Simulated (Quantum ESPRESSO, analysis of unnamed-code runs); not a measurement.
Records of electronic-structure calculations.

## Si (Fd-3m):O_Si (+2), modes by finite differences (Quantum ESPRESSO)

The cell holds 64 atoms: 63 Si and 1 O. Its edges and angles: a = 10.936 Å, b = 10.936 Å, c = 10.936 Å, α = 90.0°, β = 90.0°, γ = 90.0°. It derives from Si. Nearest the centre at fractional (0.500, 0.500, 0.500): O57 at 1.04 Å, Si16 at 2.20 Å, Si23 at 2.21 Å, Si38 at 2.51 Å, Si61 at 2.52 Å, Si42 at 3.65 Å, Si50 at 3.65 Å, Si34 at 3.81 Å. The cell carries charge +2.

| Quantity | Value |
| --- | --- |
| method | Quantum ESPRESSO plane-wave DFT, PBE, GBRV 1.5 PBE potentials; relaxation of all atoms of a defect supercell at fixed charge in a uniform background (and 2 further levels or steps) |
| program | Quantum ESPRESSO 7.5 and analysis of the unnamed code runs 0.2.0 |
| settings of one run | cutoff 612.256 eV, 136 bands, potential files O: o_pbe_v1.2.uspp.F.UPF, Si: si_pbe_v1.uspp.F.UPF, valence O: 6.0, Si: 4.0 e, potential kinds O: us, Si: us |
| cost | 55 runs, 1.7 h in all on 4 MPI ranks of Arm Neoverse V1, shared host (the runs of this entry) |
| notes | The cell carries charge +2 in a uniform background. The program’s warnings: negative rho. Limits: harmonic modes at zero temperature, one cell at the zone centre, and PBE’s own bond lengths, which move frequencies by a few per cent; hydrogen in a bridge or a short hydrogen bond is strongly anharmonic, and modes on the outer displaced atoms depend on the cut. |
| atoms displaced | 9 |
| highest modes | 823, 521, 462, 456 cm⁻¹ |
| highest mode lies on | O57, share 0.78 |

The highest mode lies at 823 cm⁻¹, with a share of 0.78 on O57. In the relaxed cell the nearest neighbours of O57 are Si16 at 1.70 Å, Si23 at 1.70 Å and Si19 at 3.24 Å.

[Hosts, paths, dates, database ids (printed as entryN), source tags and the programs' standing remarks are cut or masked in the printed files.]
